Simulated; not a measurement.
**Simulated STM of Ta(100)-(2x1)-Ag, hollow site**

What would an STM show on Ta(100)-(2x1)-Ag, hollow site at several biases?

Method: plane-wave DFT, LDA, built-in PAW, in the first sound run; inputs show where later runs differ.

### 1. The structure

The cell holds 11 atoms: 10 Ta and 1 Ag. Its edges and angles: a = 6.620 Å, b = 3.310 Å, c = 25.820 Å, α = 90.0°, β = 90.0°, γ = 90.0°. Vacuum lies along c.

### 2. Relaxing the slab

The structure is relaxed first, because levels and dipoles at a surface follow the positions of the outer atoms.

The input, input.yaml:

```yaml
crystal:
  lattice:
    - [6.62, 0.0, 0.0]
    - [0.0, 3.31, 0.0]
    - [0.0, 0.0, 25.8203067968]
  atoms:
    - { symbol: Ta, position: [0.0, 0.0, 0.3291982573] }
    - { symbol: Ta, position: [0.5, 0.0, 0.3291982573] }
    - { symbol: Ta, position: [0.25, 0.5, 0.3932950944] }
    - { symbol: Ta, position: [0.75, 0.5, 0.3932950944] }
    - { symbol: Ta, position: [0.0, 0.0, 0.4573919316] }
    - { symbol: Ta, position: [0.5, 0.0, 0.4573919316] }
    - { symbol: Ta, position: [0.25, 0.5, 0.5214887687] }
    - { symbol: Ta, position: [0.75, 0.5, 0.5214887687] }
    - { symbol: Ta, position: [0.0, 0.0, 0.5855856059] }
    - { symbol: Ta, position: [0.5, 0.0, 0.5855856059] }
    - { symbol: Ag, position: [0.25, 0.5, 0.6708017427] }
kpoints:
  mp_grid: { grid: [4, 8, 1] }
hamiltonian:
  xc: lda
scf:
  occupations: { method: fermi_dirac, width: 0.1 }
  convergence: { dr2_threshold: 1.0e-08 }
efield:
  axis: 3
  dipole_correction: true
  ramp_position: 0.97
  ramp_width: 0.06
relax:
  f_tol: 0.015
  max_steps: 90
  constraints: [{ sites: [0, 1, 2, 3] }]
output:
  write_potential: true
  write_density: true
  volumetric_format: npy
```

The run is started by

```console
$ dft run input.yaml --threads 4 --pin off --max-ram 6144MiB --backend cpu --events-out ev --progress --plain --runs-dir out
```

Numbers of over 12 decimals in the logs are rounded to 6 here.

What it wrote:

```text
Engine: dft, aarch64-unknown-linux-gnu
Pseudopotentials: kind: paw
Pseudopotential: Ta, paw, valence charge 13, recommended cutoff 420 eV (normal), Ta.paw
Pseudopotential: Ag, paw, valence charge 19, recommended cutoff 420 eV (normal), Ag.paw
Functional definition: SPW92
  exchange = slater_x
  correlation = pw_c
Crystal: 11 atoms, lattice volume = 565.780 Å³
Basis set: ecut = 420 eV, 11107 PW (Γ)
Bands: 90, of which v1, the nominal top of the filled ones, is band 75 counted from 1 (74 counted from 0)
Symmetry: 4 space group operations
Space group: Pmm2 (ITA 25), of the structure as read, at distance tolerance 8.3e-5 Å
k-points: 15 of 32
Non-local potential: Ta, projectors of the file, l = 0: 3, l = 1: 2, l = 2: 2, l = 3: 1
Non-local potential: Ag, projectors of the file, l = 0: 3, l = 1: 2, l = 2: 2, l = 3: 1
PAW form: soft (Blöchl's): semilocal exchange-correlation on the pseudo side does not see the compensation charge
PAW frozen core: Ta, regenerated for the run's functional, and the local potential with it (the file was generated under x = pbe(κ = 0.804, μ = 0.219515), c = pbe(β = 0.066725))
PAW frozen core: Ag, regenerated for the run's functional, and the local potential with it (the file was generated under x = pbe(κ = 0.804, μ = 0.219515), c = pbe(β = 0.066725))
PAW one-centre angular grid: Ta, 590 points (default); XC on 64 Gauss nodes
PAW one-centre angular grid: Ag, 590 points (default); XC on 64 Gauss nodes
Initial density: superposition of atomic densities (neutral atoms: chi_scale 0, normalization atom), corrected by the library's trained network
Initial wavefunctions: pseudopotential atomic-orbital guess
Functional: x = slater, c = lda
SCF iter   1: F=—  HF=-104275.186818 eV  |F-HF|=—  |Δ(HF+E_count)|=         —  Δρ=7.61e-3  dr2=3.18e0  ethr=1.77e-3  p=0.021 e·Å  D=6.80e-3 V/Å  ΔV_dip=-0.18 eV  dr2_dipole=7.08e-2  V_vac-E_F(+/−)=4.26/4.43 eV  ⟨swp⟩=11.5  Hψ=6561  notcnv=0
efield: sawtooth ramp at fractional position 0.9700 (set: `efield.ramp_position`, or a place that a band, a saddle search or an elastic batch's reference lends), width 0.0600; the density the first Hamiltonian is built on has a dipole p = 0.021 e·Å; the dipole correction subtracts the counter field D = 6.80e-3 V/Å, which shifts the + side's vacuum level by -0.18 eV against the − side's; the planar-averaged density in the ramp window peaks in size at 4.6e-5 e/Å³
preconditioner: auto → LDOS  [metal: Δε(μ)=0.024 eV  Ē_g=3.795 eV  σ=0.100 eV  W_gap=0.06  n_scr=106 (ndim 8)  ℏωp=12.2 eV  f_vac=0.548  D(μ)=12.14/eV (n_scr^D=66)  β→1.0]
SCF iter   2: F=—  HF=-104275.034646 eV  |F-HF|=—  |Δ(HF+E_count)|=   1.52e-1  Δρ=3.79e-3  dr2=3.77e-1  ethr=1.77e-3  p=-0.036 e·Å  D=-1.15e-2 V/Å  ΔV_dip=0.30 eV  dr2_dipole=1.71e-2  V_vac-E_F(+/−)=4.48/4.18 eV  ⟨swp⟩=3.1  Hψ=1989  notcnv=0
SCF iter   3: F=—  HF=-104275.014801 eV  |F-HF|=—  |Δ(HF+E_count)|=   1.98e-2  Δρ=2.00e-3  dr2=3.34e-2  ethr=2.53e-4  p=-0.016 e·Å  D=-4.96e-3 V/Å  ΔV_dip=0.13 eV  dr2_dipole=7.05e-4  V_vac-E_F(+/−)=4.35/4.22 eV  ⟨swp⟩=2.0  Hψ=2213  notcnv=0
SCF iter   4: F=—  HF=-104275.009495 eV  |F-HF|=—  |Δ(HF+E_count)|=   5.31e-3  Δρ=6.27e-4  dr2=2.93e-3  ethr=2.24e-5  p=-0.023 e·Å  D=-7.30e-3 V/Å  ΔV_dip=0.19 eV  dr2_dipole=2.27e-5  V_vac-E_F(+/−)=4.39/4.20 eV  ⟨swp⟩=2.5  Hψ=2697  notcnv=0
SCF iter   5: F=—  HF=-104275.009075 eV  |F-HF|=—  |Δ(HF+E_count)|=   4.20e-4  Δρ=1.22e-4  dr2=1.88e-4  ethr=1.97e-6  p=-0.022 e·Å  D=-7.19e-3 V/Å  ΔV_dip=0.19 eV  dr2_dipole=3.69e-5  V_vac-E_F(+/−)=4.38/4.20 eV  ⟨swp⟩=2.9  Hψ=2560  notcnv=0
SCF iter   6: F=—  HF=-104275.009088 eV  |F-HF|=—  |Δ(HF+E_count)|=   1.32e-5  Δρ=3.55e-5  dr2=1.35e-5  ethr=1.26e-7  p=-0.022 e·Å  D=-7.12e-3 V/Å  ΔV_dip=0.18 eV  dr2_dipole=2.00e-6  V_vac-E_F(+/−)=4.38/4.20 eV  ⟨swp⟩=2.1  Hψ=1856  notcnv=0
SCF iter   7: F=—  HF=-104275.009068 eV  |F-HF|=—  |Δ(HF+E_count)|=   1.95e-5  Δρ=1.20e-5  dr2=1.63e-6  ethr=9.05e-9  p=-0.022 e·Å  D=-7.09e-3 V/Å  ΔV_dip=0.18 eV  dr2_dipole=4.35e-7  V_vac-E_F(+/−)=4.38/4.20 eV  ⟨swp⟩=2.3  Hψ=1845  notcnv=0
SCF iter   8: F=—  HF=-104275.009064 eV  |F-HF|=—  |Δ(HF+E_count)|=   4.26e-6  Δρ=3.07e-6  dr2=1.45e-7  ethr=1.09e-9  p=-0.022 e·Å  D=-7.07e-3 V/Å  ΔV_dip=0.18 eV  dr2_dipole=1.16e-8  V_vac-E_F(+/−)=4.38/4.20 eV  ⟨swp⟩=3.0  Hψ=2508  notcnv=0
SCF iter   9: F=—  HF=-104275.009064 eV  |F-HF|=—  |Δ(HF+E_count)|=   7.35e-8  Δρ=9.05e-7  dr2=1.43e-8  ethr=9.71e-11  p=-0.022 e·Å  D=-7.06e-3 V/Å  ΔV_dip=0.18 eV  dr2_dipole=1.04e-9  V_vac-E_F(+/−)=4.38/4.20 eV  ⟨swp⟩=2.3  Hψ=1946  notcnv=0
SCF iter  10: F=-104275.009064 eV  HF=-104275.009064 eV  |F-HF|=6.26e-10  |Δ(HF+E_count)|=   5.79e-9  Δρ=2.93e-7  dr2=1.65e-9  ethr=6.71e-12  p=-0.022 e·Å  D=-7.05e-3 V/Å  ΔV_dip=0.18 eV  dr2_dipole=2.99e-12  V_vac-E_F(+/−)=4.38/4.20 eV  ⟨swp⟩=10.3  Hψ=8913  notcnv=0
SCF 1 converged in 10 iterations: F = -104275.009064 eV  dr2 = 1.65e-9
  greatest PAW one-centre occupation: 1.002 electrons in one spin orbital (limit 2), on the Ag atom at site 10 (counted from 0), in its partial waves of l = 0
relax step   1: F+E_penalty+E_count = -104275.00906421 eV  Δ(F+E_penalty+E_count) = +0.000e0 eV  max|allowed force component| = 1.513e0 eV/Å  Δτ_max = 0.0000 Å  (10 SCF iters, accepted)
Initial density: handed on by an earlier stage of this run
Initial wavefunctions: those handed on with the density
SCF iter   1: F=—  HF=-104275.829532 eV  |F-HF|=—  |Δ(HF+E_count)|=         —  Δρ=9.92e-3  dr2=4.74e0  ethr=3.10e-3  p=-0.022 e·Å  D=-7.05e-3 V/Å  ΔV_dip=0.18 eV  dr2_dipole=8.14e-1  V_vac-E_F(+/−)=4.46/4.28 eV  ⟨swp⟩=5.7  Hψ=3267  notcnv=0
efield: sawtooth ramp at fractional position 0.9700 (set: `efield.ramp_position`, or a place that a band, a saddle search or an elastic batch's reference lends), width 0.0600; the density the first Hamiltonian is built on has a dipole p = -0.022 e·Å; the dipole correction subtracts the counter field D = -7.05e-3 V/Å, which shifts the + side's vacuum level by +0.18 eV against the − side's; the planar-averaged density in the ramp window peaks in size at 4.3e-6 e/Å³
preconditioner: auto → LDOS  [metal: Δε(μ)=0.015 eV  Ē_g=3.848 eV  σ=0.100 eV  W_gap=0.04  n_scr=106 (ndim 8)  ℏωp=12.2 eV  f_vac=0.555  D(μ)=10.92/eV (n_scr^D=40)  β→1.0]
SCF iter   2: F=—  HF=-104275.607229 eV  |F-HF|=—  |Δ(HF+E_count)|=   2.22e-1  Δρ=4.48e-3  dr2=4.45e-1  ethr=3.10e-3  p=-0.028 e·Å  D=-9.01e-3 V/Å  ΔV_dip=0.23 eV  dr2_dipole=7.27e-2  V_vac-E_F(+/−)=4.47/4.24 eV  ⟨swp⟩=2.9  Hψ=1936  notcnv=0
[...]
SCF 3 converged in 9 iterations: F = -104275.826317 eV  dr2 = 1.86e-9
relax step   3: F+E_penalty+E_count = -104275.82631656 eV  Δ(F+E_penalty+E_count) = -2.692e-1 eV  max|allowed force component| = 1.047e0 eV/Å  Δτ_max = 0.1949 Å  (9 SCF iters, accepted)
[...]
relax step   4: F+E_penalty+E_count = -104276.00488147 eV  Δ(F+E_penalty+E_count) = -1.786e-1 eV  max|allowed force component| = 5.512e-1 eV/Å  Δτ_max = 0.1950 Å  (9 SCF iters, accepted)
[...]
relax step   5: F+E_penalty+E_count = -104276.13811420 eV  Δ(F+E_penalty+E_count) = -1.332e-1 eV  max|allowed force component| = 2.190e-1 eV/Å  Δτ_max = 0.2000 Å  (9 SCF iters, accepted)
[...]
relax step   6: F+E_penalty+E_count = -104276.17967447 eV  Δ(F+E_penalty+E_count) = -4.156e-2 eV  max|allowed force component| = 1.701e-1 eV/Å  Δτ_max = 0.1861 Å  (10 SCF iters, accepted)
[...]
relax step   7: F+E_penalty+E_count = -104276.18385734 eV  Δ(F+E_penalty+E_count) = -4.183e-3 eV  max|allowed force component| = 4.857e-2 eV/Å  Δτ_max = 0.0272 Å  (8 SCF iters, accepted)
[...]
relax step   8: F+E_penalty+E_count = -104276.18513172 eV  Δ(F+E_penalty+E_count) = -1.274e-3 eV  max|allowed force component| = 1.643e-2 eV/Å  Δτ_max = 0.0159 Å  (8 SCF iters, accepted)
SCF iter   1: F=—  HF=-104276.185263 eV  |F-HF|=—  |Δ(HF+E_count)|=         —  Δρ=1.93e-4  dr2=6.52e-4  ethr=1.13e-5  p=-0.040 e·Å  D=-1.26e-2 V/Å  ΔV_dip=0.33 eV  dr2_dipole=2.21e-5  V_vac-E_F(+/−)=4.53/4.20 eV  ⟨swp⟩=2.3  Hψ=1889  notcnv=0
efield: sawtooth ramp at fractional position 0.9700 (set: `efield.ramp_position`, or a place that a band, a saddle search or an elastic batch's reference lends), width 0.0600; the density the first Hamiltonian is built on has a dipole p = -0.040 e·Å; the dipole correction subtracts the counter field D = -1.26e-2 V/Å, which shifts the + side's vacuum level by +0.33 eV against the − side's; the planar-averaged density in the ramp window peaks in size at 3.0e-6 e/Å³
preconditioner: auto → LDOS  [metal: Δε(μ)=0.003 eV  Ē_g=4.105 eV  σ=0.100 eV  W_gap=0.01  n_scr=106 (ndim 8)  ℏωp=12.2 eV  f_vac=0.573  D(μ)=11.84/eV (n_scr^D=52)  β→1.0]
SCF iter   2: F=—  HF=-104276.185211 eV  |F-HF|=—  |Δ(HF+E_count)|=   5.20e-5  Δρ=1.03e-4  dr2=1.26e-4  ethr=4.37e-7  p=-0.040 e·Å  D=-1.27e-2 V/Å  ΔV_dip=0.33 eV  dr2_dipole=1.07e-7  V_vac-E_F(+/−)=4.53/4.20 eV  ⟨swp⟩=2.1  Hψ=2077  notcnv=0
SCF iter   3: F=—  HF=-104276.185211 eV  |F-HF|=—  |Δ(HF+E_count)|=   1.82e-7  Δρ=4.21e-5  dr2=2.26e-5  ethr=8.46e-8  p=-0.040 e·Å  D=-1.26e-2 V/Å  ΔV_dip=0.33 eV  dr2_dipole=1.07e-7  V_vac-E_F(+/−)=4.53/4.20 eV  ⟨swp⟩=3.0  Hψ=2507  notcnv=0
SCF iter   4: F=—  HF=-104276.185187 eV  |F-HF|=—  |Δ(HF+E_count)|=   2.35e-5  Δρ=9.61e-6  dr2=1.58e-6  ethr=1.52e-8  p=-0.040 e·Å  D=-1.26e-2 V/Å  ΔV_dip=0.33 eV  dr2_dipole=7.03e-9  V_vac-E_F(+/−)=4.53/4.20 eV  ⟨swp⟩=2.9  Hψ=2052  notcnv=0
SCF iter   5: F=—  HF=-104276.185164 eV  |F-HF|=—  |Δ(HF+E_count)|=   2.35e-5  Δρ=4.08e-6  dr2=1.19e-7  ethr=1.06e-9  p=-0.040 e·Å  D=-1.26e-2 V/Å  ΔV_dip=0.33 eV  dr2_dipole=1.38e-10  V_vac-E_F(+/−)=4.53/4.20 eV  ⟨swp⟩=2.6  Hψ=2173  notcnv=0
SCF iter   6: F=-104276.185164 eV  HF=-104276.185164 eV  |F-HF|=2.47e-10  |Δ(HF+E_count)|=   6.47e-8  Δρ=9.88e-7  dr2=9.64e-9  ethr=6.71e-12  p=-0.040 e·Å  D=-1.27e-2 V/Å  ΔV_dip=0.33 eV  dr2_dipole=9.45e-11  V_vac-E_F(+/−)=4.53/4.20 eV  ⟨swp⟩=9.3  Hψ=10734  notcnv=0
SCF 9 converged in 6 iterations: F = -104276.185164 eV  dr2 = 9.64e-9
relax step   9: F+E_penalty+E_count = -104276.18516387 eV  Δ(F+E_penalty+E_count) = -3.214e-5 eV  max|allowed force component| = 1.359e-2 eV/Å  Δτ_max = 0.0036 Å  (6 SCF iters, accepted)
NSCF: frozen V_eff on 15 k-points
the band table was solved once a step of the walk had ended and its energy, with any forces and stress, was formed, with the checks that follow a solve (6272 applications of the Hamiltonian). They found nothing against the state; the energy, forces and stress were not computed again (output.eigenvalues in the input reference)
WARN: The output density's exchange-correlation potential varies sharply where the density is thin. Do not read a vacuum level from v_tot or v_xc, or from such a field of the output density. On a cell that repeats whose density bears no net charge and no dipole along the vacuum's axis use v_es (v_loc + v_h of the components); under efield.dipole_correction with no amplitude use v_es + v_field, which holds any externa [...]
SCF converged after 6 iterations
Free energy (F): -104276.185164 eV
Harris-Foulkes:  -104276.185164 eV  (|F-HF|=2.47e-10)
Internal energy: -104275.799174 eV  (E = F + TS)
E sigma→0 (E₀):  -104275.992169 eV
Entropy (-TS):   -0.385990 eV (-35.090 meV/atom)
Fermi energy:    3.704681 eV
Dipole field:    D = -0.012660 V/Å  (p = -0.039583 e·Å, saw-weighted, corrected)
Work function:   Φ+ = 4.5309 eV   Φ− = 4.2041 eV
Levels:          The Fermi level and band energies are counted from a zero that moves with the ramp; work functions are not
--- Per-component energies (eV) ---
  E_band       = -3514.007656
  E_kinetic    = 4181.643671
  E_local      = -174693.395885  (includes V_loc(G=0)·N_el)
  E_nonlocal   = 293.954996
  E_hartree    = 85280.213012
  E_xc         = -2342.775246
  E_vxc        = -2263.407696  (∫ρ·V_xc dr)
  E_paw        = -85258.406129  (= ΣΔE_a)
  E_vpaw       = -1592.104287  (= ΣTr[D̂ρ^β])
  E_aug_tail   = 0.001690  (compensation charges beyond the density's cutoff)
  E_efield     = 0.000251  (sawtooth field / dipole correction)
  E_vefield    = -1.147786  (∫n·V_field dr)
  E_ewald      = 68259.650631
  E_core_change = 3.313835  (= ΣΔE_core)
  E_smearing   = -0.385990  (= −TS)
  E_closure    = -0.000000  (closes the sum)
  Σ components = -104276.185164   (vs F -104276.185164, Δ=0.00e0)
--- Forces (eV/Å), atoms counted from 1 ---
  atom   1  Ta     0.00183176     0.00000000     2.11030712
  atom   2  Ta    -0.00183176     0.00000000     2.11030712
  atom   3  Ta     0.00000000     0.00000000    -2.14295457
  atom   4  Ta     0.00000000     0.00000000    -2.07418632
  atom   5  Ta     0.00104003     0.00000000    -0.00694043
  atom   6  Ta    -0.00104003     0.00000000    -0.00694043
  atom   7  Ta     0.00000000     0.00000000     0.01335322
  atom   8  Ta     0.00000000     0.00000000     0.01358586
  atom   9  Ta    -0.00145622     0.00000000    -0.00889707
  atom  10  Ta     0.00145622     0.00000000    -0.00889707
  atom  11  Ag     0.00000000     0.00000000     0.00142031
  max |Σ_I F_I| component: 1.58e-4 eV/Å
--- Band table (eV; the first three rows and the last of 15) ---
  k-point 0: bands = [... 71 lower, 3.6664, 4.0035, 4.1602, 4.1627, 4.1633, 4.3499, 4.3528, 4.6073, ... 11 higher]
  k-point 1: bands = [... 71 lower, 3.5874, 3.6153, 3.8524, 3.9933, 4.2407, 4.2527, 4.3176, 4.4273, ... 11 higher]
  k-point 2: bands = [... 71 lower, 3.1992, 3.4557, 3.6485, 3.7569, 3.8215, 4.0526, 4.1160, 4.3345, ... 11 higher]
  k-point 14: bands = [... 71 lower, 3.1855, 3.2064, 3.5159, 3.5307, 3.8765, 3.9231, 4.1375, 4.3478, ... 11 higher]
--- Relaxed structure (9 steps of the walk, 9 accepted, 0 SCFs on fresh bases) ---
  F+E_penalty+E_count = -104276.18516387 eV   max|allowed force component| = 1.359e-2 eV/Å
  atoms:
    - { symbol: Ta, position: [0.0, 0.0, 0.3291982573] }
    - { symbol: Ta, position: [0.5, 0.0, 0.3291982573] }
    - { symbol: Ta, position: [0.25, 0.5, 0.3932950944] }
    - { symbol: Ta, position: [0.750000, 0.5, 0.3932950944] }
    - { symbol: Ta, position: [0.00173448, 0.0, 0.454450] }
    - { symbol: Ta, position: [0.498266, 0.0, 0.454450] }
    - { symbol: Ta, position: [0.25, 0.5, 0.518409] }
    - { symbol: Ta, position: [0.750000, 0.5, 0.517186] }
    - { symbol: Ta, position: [-0.00664339, 0.0, 0.572142] }
    - { symbol: Ta, position: [0.506643, 0.0, 0.572142] }
    - { symbol: Ag, position: [0.25, 0.5, 0.634114] }
```

It took 2.5 min on 4 threads of Arm Neoverse V2, shared host; peak memory 1.6 GiB; 9.8 min of CPU time.

The steps of the relaxation:

```
step  energy less that of the first step (eV)  largest force component (eV/Å)
   1                                   0.0000                          1.5135
   2                                  -0.5481                          1.3450
   3                                  -0.8173                          1.0469
   4                                  -0.9958                          0.5512
   5                                  -1.1291                          0.2190
   6                                  -1.1706                          0.1701
   7                                  -1.1748                          0.0486
   8                                  -1.1761                          0.0164
   9                                  -1.1761                          0.0136
```

Forces are held to the 4 operations that the run works with; a distortion that breaks them can't arise in this run.

The atoms that moved most (Å):

```csv
atom,dx,dy,dz,length
Ag11,0.000,0.000,-0.947,0.947
Ta9,-0.044,0.000,-0.347,0.350
Ta10,0.044,0.000,-0.347,0.350
Ta8,0.000,0.000,-0.111,0.111
Ta7,0.000,0.000,-0.080,0.080
Ta5,0.011,0.000,-0.076,0.077
Ta6,-0.011,0.000,-0.076,0.077
```

Final coordinates:

```cif
data_structure
_symmetry_space_group_name_H-M 'P 1'
_symmetry_Int_Tables_number 1
_cell_length_a 6.6200
_cell_length_b 3.3100
_cell_length_c 25.8203
_cell_angle_alpha 90.000
_cell_angle_beta 90.000
_cell_angle_gamma 90.000
_cell_volume 565.78
loop_
_atom_site_label
_atom_site_type_symbol
_atom_site_fract_x
_atom_site_fract_y
_atom_site_fract_z
_atom_site_occupancy
Ta1 Ta 0.00000 0.00000 0.32920 1
Ta2 Ta 0.50000 0.00000 0.32920 1
Ta3 Ta 0.25000 0.50000 0.39330 1
Ta4 Ta 0.75000 0.50000 0.39330 1
Ta5 Ta 0.00173 0.00000 0.45445 1
Ta6 Ta 0.49827 0.00000 0.45445 1
Ta7 Ta 0.25000 0.50000 0.51841 1
Ta8 Ta 0.75000 0.50000 0.51719 1
Ta9 Ta 0.99336 0.00000 0.57214 1
Ta10 Ta 0.50664 0.00000 0.57214 1
Ag11 Ag 0.25000 0.50000 0.63411 1
```

Numbers from this step:

```
energy at zero smearing        : -104275.9922 eV
work function, upper face      : 4.531 eV
work function, lower face      : 4.204 eV
dipole along the normal        : -0.03958 e·Å
step between the vacuum levels : 0.3269 eV
```

The relaxation took 9 steps and lowered the energy by 1.2 eV; the largest force on the free atoms ends at 0.014 eV/Å.

The work function of the upper face is 4.53 eV.

(Part 1 of 3 ends here.)

[Logs are printed without paths, hosts, clocks, repeated set-up lines and the standing remarks that a program may print on its own settings, such as how far it seeks lower states.]

[Hosts, paths, dates, database ids (printed as entryN), source tags and the programs' standing remarks are cut or masked in the printed files.]
